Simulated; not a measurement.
# Molecular dynamics of SiC(111) slab, H on both faces (150 atoms), part 2 of 2

How do the atoms of SiC(111) slab, H on both faces (150 atoms) move, and what local order do they keep?

Kohn-Sham DFT, PBE+D4, PAW (set soft_2), plane waves.

The cell: 50 Si, 50 C and 50 H. Sampling is at Γ alone, for a cell whose shortest periodic width is 13 Å.

So far. Step 3 (Dynamics started at 300 K): Over the second half of 54 fs the temperature averages 221 K with swings of 22 K r.m.s. The conserved energy stays within 0.049 meV/atom, peak to peak. From first frame to last H has the largest mean square displacement, 0.039 Å² at the end; the farthest move is 0.38 Å. The mean temperature of 221 K lies well off the 300 K of the input, so the thermostat hasn't yet brought the run to equilibrium. The run spans 0.05 ps, too short for its means to be equilibrium values.

### 5. Single point at the last frame

The last frame is solved again with fuller output, to read the electronic structure of a thermally displaced geometry.

File input.yaml:

```yaml
crystal:
  lattice:
    - [15.41493, 0.0, 0.0]
    - [7.70746, 13.34972, 0.0]
    - [0.0, 0.0, 15.71656]
  atoms:
    - { symbol: Si, position: [0.12921, 0.13506, 0.43305] }
    - { symbol: C, position: [0.19644, 0.00048, 0.40418] }
    - { symbol: Si, position: [0.06658, 0.06924, 0.58811] }
    - { symbol: C, position: [0.1326, 0.13076, 0.54871] }
    - { symbol: Si, position: [0.1333, 0.33028, 0.42648] }
    - { symbol: C, position: [0.19586, 0.20016, 0.3898] }
    - { symbol: Si, position: [0.06824, 0.2639, 0.58705] }
    - { symbol: C, position: [0.12924, 0.33285, 0.54866] }
    - { symbol: Si, position: [0.13621, 0.53, 0.42554] }
    - { symbol: C, position: [0.2024, 0.39408, 0.39144] }
    - { symbol: Si, position: [0.06569, 0.46459, 0.58695] }
    - { symbol: C, position: [0.1352, 0.52936, 0.54415] }
    - { symbol: Si, position: [0.13432, 0.72964, 0.42755] }
    - { symbol: C, position: [0.19927, 0.60021, 0.38771] }
    - { symbol: Si, position: [0.06997, 0.66421, 0.57803] }
    - { symbol: C, position: [0.13535, 0.72779, 0.54312] }
    - { symbol: Si, position: [0.12952, 0.93343, 0.4315] }
    - { symbol: C, position: [0.20226, 0.79644, 0.39189] }
    - { symbol: Si, position: [0.0671, 0.8647, 0.58561] }
    - { symbol: C, position: [0.13622, 0.93097, 0.5535] }
    - { symbol: Si, position: [0.33033, 0.1311, 0.42681] }
    - { symbol: C, position: [0.39429, 0.00262, 0.39279] }
    - { symbol: Si, position: [0.26385, 0.06825, 0.58751] }
    - { symbol: C, position: [0.33294, 0.13252, 0.55227] }
    - { symbol: Si, position: [0.33502, 0.33118, 0.42562] }
    - { symbol: C, position: [0.39875, 0.19882, 0.388] }
    - { symbol: Si, position: [0.26565, 0.26613, 0.58511] }
    - { symbol: C, position: [0.33595, 0.33243, 0.54702] }
    - { symbol: Si, position: [0.33035, 0.53378, 0.43072] }
    - { symbol: C, position: [0.4005, 0.39954, 0.39131] }
    - { symbol: Si, position: [0.26798, 0.46169, 0.58752] }
    - { symbol: C, position: [0.33194, 0.5345, 0.5538] }
    [... 112 atom lines left out ...]
    - { symbol: H, position: [0.99441, 0.4026, 0.31691] }
    - { symbol: H, position: [0.85695, 0.48151, 0.68394] }
    - { symbol: H, position: [0.00982, 0.5846, 0.31301] }
    - { symbol: H, position: [0.87566, 0.66894, 0.67933] }
    - { symbol: H, position: [0.00854, 0.80057, 0.30593] }
    - { symbol: H, position: [0.87858, 0.84578, 0.67124] }
kpoints:
  mp_grid: { grid: [1, 1, 1] }
hamiltonian:
  xc: pbe
  dispersion: d4
scf:
  occupations: { method: fixed }
output:
  forces: true
  populations: intrinsic
  dos:
    method: { smearing: { sigma: 0.1 } }
    de: 0.1
    projected:
      site_lists:
        C: [C]
        H: [H]
        Si: [Si]
        hydrogen: [100, 101, 102, 103, 104, 105, 106, 107, 108, 109, 110, 111, 112, 113, 114, 115, 116, 117, 118, 119, 120, 121, 122, 123, 124, 125, 126, 127, 128, 129, 130, 131, 132, 133, 134, 135, 136, 137, 138, 139, 140, 141, 142, 143, 144, 145, 146, 147, 148, 149]
  eigenvalues: true
  write_density: true
  write_potential: true
  volumetric_format: npy
  elf: true
```

Started as:

```console
$ dft run input.yaml --threads 4 --pin off --max-ram 8192MiB --backend cpu --events-out ev --progress --plain --runs-dir out
```

Run time: 60 s. Hardware: 4 threads of Arm Neoverse V1, shared host; peak memory 3.6 GiB; 3.9 min of CPU time.

The program notes that the exchange-correlation potential is rough where the density is thin.

Numbers from this run:

```
free energy                                      : -45173.3334 eV
free energy per atom                             : -301.1556 eV/atom
SCF cycles                                       : 8
r.m.s. force component                           : 0.6871 eV/Å
longest force                                    : 2.515 eV/Å
Fermi energy                                     : -0.2704 eV
gap (highest filled to lowest empty level) : 2.87 eV
```

Length of the force by element:

| element | coordination | atoms | mean length of the force (eV/Å) | spread | least | most |
| --- | --- | --- | --- | --- | --- | --- |
| C | all | 50 | 1.18 | 0.451 | 0.196 | 2.03 |
| H | all | 50 | 0.755 | 0.383 | 0.193 | 1.68 |
| Si | all | 50 | 1.29 | 0.520 | 0.444 | 2.52 |

Intrinsic-atomic-orbital charges by element:

| element | coordination | atoms | mean charge (e) | spread | least | most |
| --- | --- | --- | --- | --- | --- | --- |
| C | all | 50 | -1.02 | 0.0286 | -1.09 | -0.969 |
| H | all | 50 | 0.038 | 0.153 | -0.127 | 0.206 |
| Si | all | 50 | 0.981 | 0.0901 | 0.870 | 1.10 |

By region:

| region | atoms | mean length of the force (eV/Å) | net charge (e) |
| --- | --- | --- | --- |
| slab | 100 | 1.24 | -1.9 |
| hydrogen | 50 | 0.755 | 1.9 |

Density of states as counts of states in windows of 1 eV (from the Fermi level), total and the larger projections:

| from (eV) | to (eV) | total | C p | Si p | H s | hydrogen | Si s | C s |
| --- | --- | --- | --- | --- | --- | --- | --- | --- |
| -14 | -13 | 6.6 | 0.3 | 1.2 | 0.4 | 0.4 | 2.0 | 2.6 |
| -13 | -12 | 35.4 | 2.1 | 8.2 | 2.2 | 2.2 | 7.7 | 14.9 |
| -12 | -11 | 32.2 | 1.2 | 8.2 | 2.8 | 2.8 | 3.5 | 16.2 |
| -11 | -10 | 15.9 | 0.5 | 4.6 | 1.0 | 1.0 | 1.2 | 8.5 |
| -10 | -8 | 0.0 | 0.0 | 0.0 | 0.0 | 0.0 | 0.0 | 0.0 |
| -8 | -7 | 39.7 | 17.9 | 6.3 | 3.5 | 3.5 | 10.3 | 1.3 |
| -7 | -6 | 34.3 | 16.1 | 3.6 | 3.0 | 3.0 | 9.3 | 2.1 |
| -6 | -5 | 18.8 | 8.9 | 3.5 | 2.4 | 2.4 | 1.6 | 2.1 |
| -5 | -4 | 55.2 | 27.1 | 14.0 | 7.7 | 7.7 | 3.4 | 2.4 |
| -4 | -3 | 56.5 | 27.9 | 17.3 | 7.1 | 7.1 | 2.2 | 1.3 |
| -3 | -2 | 54.8 | 33.2 | 15.0 | 3.2 | 3.2 | 1.4 | 1.4 |
| -2 | -1 | 70.2 | 38.6 | 16.5 | 13.2 | 13.2 | 0.3 | 0.6 |
| -1 | 0 | 19.6 | 15.8 | 3.1 | 0.2 | 0.2 | 0.0 | 0.0 |
| 0 | 1 | 0.9 | 0.8 | 0.1 | 0.0 | 0.0 | 0.0 | 0.0 |
| 1 | 2 | 0.0 | 0.0 | 0.0 | 0.0 | 0.0 | 0.0 | 0.0 |
| 2 | 3 | 8.4 | 0.4 | 4.2 | 0.4 | 0.4 | 0.3 | 1.9 |
| 3 | 4 | 10.0 | 1.0 | 3.5 | 1.1 | 1.1 | 0.2 | 1.5 |
| 4 | 5 | 45.8 | 5.0 | 14.1 | 5.3 | 5.3 | 2.2 | 4.8 |

With fixed occupations the program's Fermi level is the highest filled level; weight inside the gap is the broadening of levels at its edges.

Between -15 and -14 eV lie 10 more states.

The levels nearest the highest filled one (over half full), pooled over k-points and spins:

| level less the highest filled one (eV) | occupation |
| --- | --- |
| -0.572 | 2 |
| -0.536 | 2 |
| -0.528 | 2 |
| -0.415 | 2 |
| -0.0784 | 2 |
| 0 | 2 |
| 2.87 | 0 |
| 2.91 | 0 |
| 2.92 | 0 |
| 3.00 | 0 |
| 3.04 | 0 |
| 3.06 | 0 |

Planar average of the electrostatic potential energy along the normal, with the Fermi level as zero, after a running mean with a triangular window 4 Å wide at its base:

| height (Å) | potential energy (eV) |
| --- | --- |
| 0.0 | 5.18 |
| 0.4 | 5.09 |
| 0.9 | 5.00 |
| 1.3 | 4.91 |
| 1.7 | 4.82 |
| 2.2 | 4.73 |
| 2.6 | 4.62 |
| 3.1 | 4.44 |
| 3.5 | 4.13 |
| 4.1 | 3.32 |
| 4.5 | 1.93 |
| 4.9 | -0.22 |
| 5.4 | -2.78 |
| 5.8 | -5.32 |
| 6.3 | -7.10 |
| 6.7 | -7.69 |
| 7.1 | -7.52 |
| 7.6 | -7.21 |
| 8.0 | -7.20 |
| 8.4 | -7.54 |
| 8.9 | -7.64 |
| 9.3 | -6.78 |
| 9.8 | -4.78 |
| 10.2 | -2.04 |
| 10.6 | 0.71 |
| 11.1 | 2.97 |
| 11.5 | 4.43 |
| 12.1 | 5.31 |
| 12.5 | 5.58 |
| 13.0 | 5.68 |
| 13.4 | 5.64 |
| 13.8 | 5.57 |
| 14.3 | 5.48 |
| 14.7 | 5.39 |
| 15.1 | 5.30 |
| 15.6 | 5.21 |

Electrostatic potential energy in the ca plane at fractional y = 0.000, with atoms of C and H within 0.2 Å of it. With pseudopotentials it is smooth inside the atoms' cores, unlike the true potential.

Ten even steps from '0' (-24 eV) to '9' (6 eV), each cell a mean:
```
99999999999998862126899988889999999999999999
99999999999999988766788765678999999999999999
99999999999999988655788754578999999999999999
99999999999998875457888887789999999999999999
99999999999983110006899998889999999999999999
99999999999986552237889888789999999999999999
99999999999999987655788765568899999999999999
99999999999999987655688765568899999999999999
99999999999987563247889888889999999999999999
99999999999984110005899988889999999999999999
99999999999998874347888887778999999999999999
99999999999999988644678754468999999999999999
99999999999999988655678765568999999999999999
99999999999988663226889888888999999999999999
99999999999984010004889998889999999999999999
99999999999998775446788887788999999999999999
99999999999999998753467765568999999999999999
99999999999999988765678876678999999999999999
99999999999998443103789988889999999999999999
99999999999997221002789988889999999999999999
99999999999999887656788876678999999999999999
99999999999999988654578765568999999999999999
99999999999987676556788887778999999999999999
99999999999982010005899998889999999999999999
```
Columns run along c (15.7 Å; values clipped at the 3rd and 97th percentile), rows up along a (15.4 Å). Atoms in or near the plane, at fractional coordinates: C at (0.40, 0.20), C at (0.39, 0.39), C at (0.39, 0.60), C at (0.39, 0.80), C at (0.39, 0.00), H at (0.34, 0.20), H at (0.32, 0.39), H at (0.32, 0.60), H at (0.32, 0.80), H at (0.32, 0.02).

Valence density in the ca plane at fractional y = 0.000, with atoms of C and H within 0.2 Å of it. It is the smooth field of the valence electrons, not physical close to the nuclei.

Ten steps, logarithmic in the rise over the least value, from '0' (0.0 e/Å³) to '9' (1.8 e/Å³), each cell a mean:
```
00000000000135689997533444432211000000000000
00000000000012356776555677654321100000000000
00000000000001245665556788754322100000000000
00000000000124578886544566543211000000000000
00000000000247999997533333322110000000000000
00000000000136788987544455443321100000000000
00000000000012356666556777655543200000000000
00000000000012345666556777655543200000000000
00000000000135788987544455443321100000000000
00000000000247999997533334332211000000000000
00000000000124678887544566543322100000000000
00000000000001245666556788765433100000000000
00000000000011345676556777654332100000000000
00000000000125778997544455433211000000000000
00000000000147999998643334332110000000000000
00000000000124677887644566553221000000000000
00000000000001234666556678765432100000000000
00000000000012345777655677654332100000000000
00000000000024789998643344432211000000000000
00000000000125899999743344432221000000000000
00000000000012456787655666654432100000000000
00000000000012235666556778765432100000000000
00000000000135677887544566653221000000000000
00000000000247999997533344332110000000000000
```
Columns run along c (15.7 Å), rows up along a (15.4 Å). Atoms in or near the plane, at fractional coordinates: C at (0.40, 0.20), C at (0.39, 0.39), C at (0.39, 0.60), C at (0.39, 0.80), C at (0.39, 0.00), H at (0.34, 0.20), H at (0.32, 0.39), H at (0.32, 0.60), H at (0.32, 0.80), H at (0.32, 0.02).

Mean intrinsic-atomic-orbital charges: C -1.02, H +0.04, Si +0.98 e. By these charges the region 'hydrogen' has given 1.9 e to 'slab'; where the regions aren't neutral units, this includes their ionic charge. The largest share in the top eV of filled states is C p (83 % of the projected weight), and in the lowest eV of empty states Si p (55 % of the projected weight). The potential slopes across the vacuum by 0.21 eV/Å: the slab bears a dipole, and with periodic images along the normal there is no flat vacuum level to read.

The surroundings of Si99, which bears the longest force, nearest first, numbered as they follow in the input and with coordinates relative to it.

| atom | x | y | z | distance (Å) | bonds | intrinsic-atomic-orbital charge (e) | Fx | Fy | Fz (eV/Å) |
| --- | --- | --- | --- | --- | --- | --- | --- | --- | --- |
| Si99 | 0.00 | 0.00 | 0.00 | 0.00 | 4 | 0.91 | 0.93 | 2.08 | 1.06 |
| H150 | 0.07 | -0.17 | 1.47 | 1.49 | 1 | -0.12 | -0.23 | 0.20 | 0.35 |
| C96 | 0.09 | -1.66 | -0.63 | 1.78 | 4 | -1.08 | 0.19 | -1.55 | -0.67 |
| C80 | -1.50 | 0.99 | -0.53 | 1.87 | 4 | -1.04 | 0.09 | -0.06 | -0.57 |
| C100 | 1.57 | 0.98 | -0.46 | 1.91 | 4 | -1.01 | 0.05 | -0.37 | -1.63 |
| Si95 | -1.42 | -2.50 | 0.07 | 2.87 | 4 | 0.90 | -0.41 | -0.48 | 0.53 |
| Si93 | 0.08 | -1.70 | -2.50 | 3.02 | 4 | 1.07 | -0.47 | -0.54 | -0.55 |
| Si77 | -1.53 | 0.99 | -2.42 | 3.03 | 4 | 1.07 | 0.57 | -0.10 | 0.18 |
| Si79 | -3.04 | 0.15 | 0.10 | 3.05 | 4 | 0.89 | 0.58 | -0.33 | 1.11 |
| Si15 | 1.62 | -2.60 | 0.01 | 3.06 | 4 | 0.90 | -1.12 | -0.44 | 1.61 |

The column of bonds counts only the pairs C-H within 1.34 Å, C-Si within 2.28 Å, H-Si within 1.78 Å; other neighbours, such as metal atoms beside each other in a compound, aren't counted, and periodic images can show an atom twice.

### 6. What came out

| Quantity | Value |
| --- | --- |
| mean temperature, second half | 220.8 K |
| temperature swing, second half | 21.54 K |
| slope of the conserved energy against time, by least squares | 0.0853 meV/atom/ps |
| free energy per atom | -301.1556 eV/atom |
| r.m.s. force component | 0.6871 eV/Å |
| gap (highest filled to lowest empty level) | 2.87 eV |
| wall time of the 3 DFT runs | 27 min |

What this shows: Over the second half of 54 fs the temperature averages 221 K with swings of 22 K r.m.s. The conserved energy stays within 0.049 meV/atom, peak to peak. The mean temperature of 221 K lies well off the 300 K of the input, so the thermostat hasn't yet brought the run to equilibrium. The run spans 0.05 ps, too short for its means to be equilibrium values. By these cutoffs all C atoms have 4, all H atoms have 1 and all Si atoms have 4 bonded neighbours. Between filled and empty levels lie 2.87 eV at Γ alone; the mesh holds the band edges only if they fold onto it, so the gap at this level can be narrower or closed, and states at the surface or the caps may set it.

Caveats: The slab bears a dipole and has periodic images along its normal, so a spurious field crosses the vacuum.

[Logs are printed without paths, hosts, clocks, repeated set-up lines and the standing remarks that a program may print on its own settings, such as how far it seeks lower states.]

[Hosts, paths, dates, database ids (printed as entryN), source tags and the programs' standing remarks are cut or masked in the printed files.]
